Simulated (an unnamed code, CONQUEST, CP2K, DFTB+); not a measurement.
# Running random packing of Li46Al54 (at. %) (90 atoms) with CP2K, part 2 of 2

Aim: run random packing of Li46Al54 (at. %) (90 atoms) in CP2K and see how near its forces come to a plane-wave reference.

Program: CP2K 2026.2; the method stands at each step. Banners, paths, timers and routine set-up lines are dropped from the logs unmarked, and long logs keep their key lines alone; longer cuts are marked.

So far. Step 2 (PBE, DZVP-MOLOPT-SR, 800/50 Ry, diagonalisation): Forces lie 2.3 % from the reference's. Step 3 (PBE+D3(BJ), DZVP-MOLOPT-SR, 800/50 Ry, diagonalisation): Against the first run (2.3 %), the force difference from the reference is 2.4 %; the model has changed, so this is no error of the program alone.

### Step 4. PBE, SZV-MOLOPT-SR, 800/50 Ry, diagonalisation

Method: Kohn-Sham DFT, PBE, GTH-PBE pseudopotentials, Gaussian and plane waves, SZV-MOLOPT-SR-GTH, diagonalisation.

Input file input.inp:

```
&GLOBAL
  PROJECT cell
  RUN_TYPE ENERGY_FORCE
  PRINT_LEVEL LOW
&END GLOBAL
&FORCE_EVAL
  METHOD QS
  STRESS_TENSOR ANALYTICAL
  &DFT
    BASIS_SET_FILE_NAME BASIS_MOLOPT
    POTENTIAL_FILE_NAME GTH_POTENTIALS
    &MGRID
      CUTOFF 800
      REL_CUTOFF 50
      NGRIDS 5
    &END MGRID
    &QS
      EPS_DEFAULT 1.0E-12
    &END QS
    &SCF
      SCF_GUESS ATOMIC
      EPS_SCF 1.0E-06
      MAX_SCF 200
      ADDED_MOS 36
      &DIAGONALIZATION
        ALGORITHM STANDARD
      &END DIAGONALIZATION
      &SMEAR ON
        METHOD FERMI_DIRAC
        ELECTRONIC_TEMPERATURE [K] 580
      &END SMEAR
      &MIXING
        METHOD BROYDEN_MIXING
        ALPHA 0.15
        NBROYDEN 8
      &END MIXING
      &PRINT
        &RESTART OFF
        &END RESTART
      &END PRINT
    &END SCF
    &XC
      &XC_FUNCTIONAL PBE
      &END XC_FUNCTIONAL
    &END XC
    &PRINT
      &MULLIKEN ON
      &END MULLIKEN
      &HIRSHFELD ON
        SHAPE_FUNCTION DENSITY
      &END HIRSHFELD
      &MO ON
        EIGENVALUES T
        OCCUPATION_NUMBERS T
        MO_INDEX_RANGE 124 147
        &EACH
          QS_SCF 0
        &END EACH
        ADD_LAST NUMERIC
      &END MO
    &END PRINT
  &END DFT
  &SUBSYS
    &CELL
      A 12.06520 0.00000 0.00000
      B 0.00000 12.06520 0.00000
      C 0.00000 0.00000 12.06520
    &END CELL
    &COORD
[... 90 atom lines left out: the same atoms as in the first run ...]
    &END COORD
    &KIND Li
      BASIS_SET SZV-MOLOPT-SR-GTH-q3
      POTENTIAL GTH-PBE-q3
    &END KIND
    &KIND Al
      BASIS_SET SZV-MOLOPT-SR-GTH-q3
      POTENTIAL GTH-PBE-q3
    &END KIND
  &END SUBSYS
  &PRINT
    &FORCES ON
    &END FORCES
    &STRESS_TENSOR ON
    &END STRESS_TENSOR
  &END PRINT
&END FORCE_EVAL
```

Command:

```
> OMP_NUM_THREADS=1 cp2k.psmp -i input.inp > output.txt
```

Numbers of over 12 decimals in the logs are rounded to 6 here.

What it wrote:

```text
CP2K| version string:                                       CP2K version 2026.2
 CP2K| Input file name                                                 input.inp
 GLOBAL| Basis set file name                                        BASIS_MOLOPT
 GLOBAL| Potential file name                                      GTH_POTENTIALS
 GLOBAL| Run type                                                   ENERGY_FORCE
 GLOBAL| Total number of message passing processes                             1
 GLOBAL| Number of threads for this process                                    1
[... lines left out ...]
                        Smear method:                                FERMI_DIRAC
[... lines left out ...]
 Number of electrons:                                                        270
[... lines left out ...]
  Step     Update method    Convergence         Total energy    Change
[... lines left out ...]
  *** SCF run converged in    20 steps ***
[... lines left out ...]
  Fermi energy:                                                 0.158851
  Total energy:                                              -403.622806
  Total energy (extrapolated to T->0):                       -403.617747
[... lines left out ...]
 MO| E(Fermi):            0.158851 a.u.          4.322546 eV
[... lines left out ...]
     90       Al     2       3.000          3.062                        -0.062
  Total Charge                                                           -0.000
 !-----------------------------------------------------------------------------!
 ENERGY| Total FORCE_EVAL ( QS ) energy [hartree]           -403.622809
 FORCES| Atomic forces [hartree/bohr]
 FORCES|   Atom     x               y               z               |f|
 FORCES|      1 -1.36003011E-02 -2.60868063E-03  5.36023136E-03   1.48494271E-02
 FORCES|      2 -8.57201611E-03 -2.70512665E-02  3.76263990E-03   2.86253024E-02
 FORCES|      3  1.12873556E-02 -1.91310074E-02  7.39632353E-03   2.34116518E-02
[...]
FORCES|     89 -2.60364031E-02  2.27950624E-02 -3.52738540E-02   4.94141066E-02
 FORCES|     90  4.51365868E-02 -1.13551119E-02 -4.54539424E-02   6.50562135E-02
 FORCES| Sum     2.19573509E-06  3.82372902E-06 -6.14494768E-06
 FORCES| Total atomic force                                       7.56323596E-06
 STRESS| Analytical stress tensor [bar]
 STRESS|                        x                   y                   z
 STRESS|      x        8.54217302860E+04  -9.73194872461E+03   2.71946426600E+03
 STRESS|      y       -9.73194872461E+03   6.96124750270E+04  -1.30281968347E+03
 STRESS|      z        2.71946426600E+03  -1.30281968347E+03   9.31132520259E+04
 STRESS| 1/3 Trace                                             8.27158191130E+04
```

Compared with the plane-wave run:

* r.m.s. force component: 1.211 eV/Å
* r.m.s. difference of force components: 237.3 meV/Å
* longest difference of force vectors: 1213 meV/Å
* force difference over r.m.s. force: 21.23 %
* slope of forces against the reference's: 1.064
* correlation of force components: 0.9824
* pressure: 8.272 GPa
* pressure difference: 3.463 GPa

This is a coarse setting, run to see what it loses.

Against the first run (2.3 %), the force difference from the reference is 21 %, with 278 basis functions against 883: the smaller basis costs accuracy.

### Step 5. Side by side

Differences are against the plane-wave reference, forces as r.m.s. over components; share is that over the reference's r.m.s. force, slope the least-squares factor from reference forces to these. Total energies of different programs have different zeros and aren't compared.

| run | Δ force, r.m.s. (meV/Å) | share (%) | slope | Δ pressure (GPa) | cores | CPU time | memory (GiB) |
| --- | --- | --- | --- | --- | --- | --- | --- |
| reference | - | - | - | - | 4 | 16 s | 1.6 |
| CP2K PBE, DZVP-MOLOPT-SR, 800/50 Ry, diagonalisation | 25.5 | 2.28 | 0.998 | 0.141 | 2 | - | - |
| CP2K PBE+D3(BJ), DZVP-MOLOPT-SR, 800/50 Ry, diagonalisation | 27.3 | 2.44 | 0.998 | -1.78 | 2 | - | - |
| CP2K PBE, SZV-MOLOPT-SR, 800/50 Ry, diagonalisation (coarse) | 237 | 21.2 | 1.064 | 3.46 | 1 | - | - |

Rows marked coarse were listed beforehand as settings not expected to be converged; some can still land near the reference.

CPU time is summed over cores on a shared host, where runs went side by side, so it is rough. Memory under MPI is the largest rank's times the ranks.

Mean charges by element (e), by run and scheme:

| run | scheme | Li | Al |
| --- | --- | --- | --- |
| CP2K PBE, DZVP-MOLOPT-SR, 800/50 Ry, diagonalisation | Mulliken | +0.05 | -0.05 |
| CP2K PBE, DZVP-MOLOPT-SR, 800/50 Ry, diagonalisation | Hirshfeld | +0.03 | -0.02 |
| CP2K PBE+D3(BJ), DZVP-MOLOPT-SR, 800/50 Ry, diagonalisation | Mulliken | +0.05 | -0.05 |
| CP2K PBE+D3(BJ), DZVP-MOLOPT-SR, 800/50 Ry, diagonalisation | Hirshfeld | +0.03 | -0.02 |

### Step 6. What came out

| Item | Value |
| --- | --- |
| nearest in forces | CP2K PBE, DZVP-MOLOPT-SR, 800/50 Ry, diagonalisation, 2.3 % |

**Reading.** The PBE run in local orbitals, coarse settings apart, differs by 2.3 % (CP2K PBE, DZVP-MOLOPT-SR, 800/50 Ry, diagonalisation); basis, grid and potentials can all enter. Rows with another functional or a dispersion term differ by 2.4 % (CP2K PBE+D3(BJ), DZVP-MOLOPT-SR, 800/50 Ry, diagonalisation), which mixes the change of model with differences of basis and potentials. Runs with settings chosen to be coarse differ by 21 % (CP2K PBE, SZV-MOLOPT-SR, 800/50 Ry, diagonalisation), their programs' other errors included. In pressure, CP2K PBE, SZV-MOLOPT-SR, 800/50 Ry, diagonalisation misses by +3.5 GPa, at the same functional. The mean charges agree among these rows within 0.03 e. The reference's pressure of 4.8 GPa belongs to a cell and atoms that aren't relaxed at this level. The electronic-structure runs sample only Γ, in a cell whose shortest periodic width is 12 Å, which is coarse for a cell with partly filled levels.

[Also dropped from logs without a mark: logging warnings of Python, and SIESTA's first energy breakdown and zero terms.]

[Logs are printed without paths, hosts, clocks, repeated set-up lines and the standing remarks that a program may print on its own settings, such as how far it seeks lower states.]

[Hosts, paths, dates, database ids (printed as entryN), source tags and the programs' standing remarks are cut or masked in the printed files.]
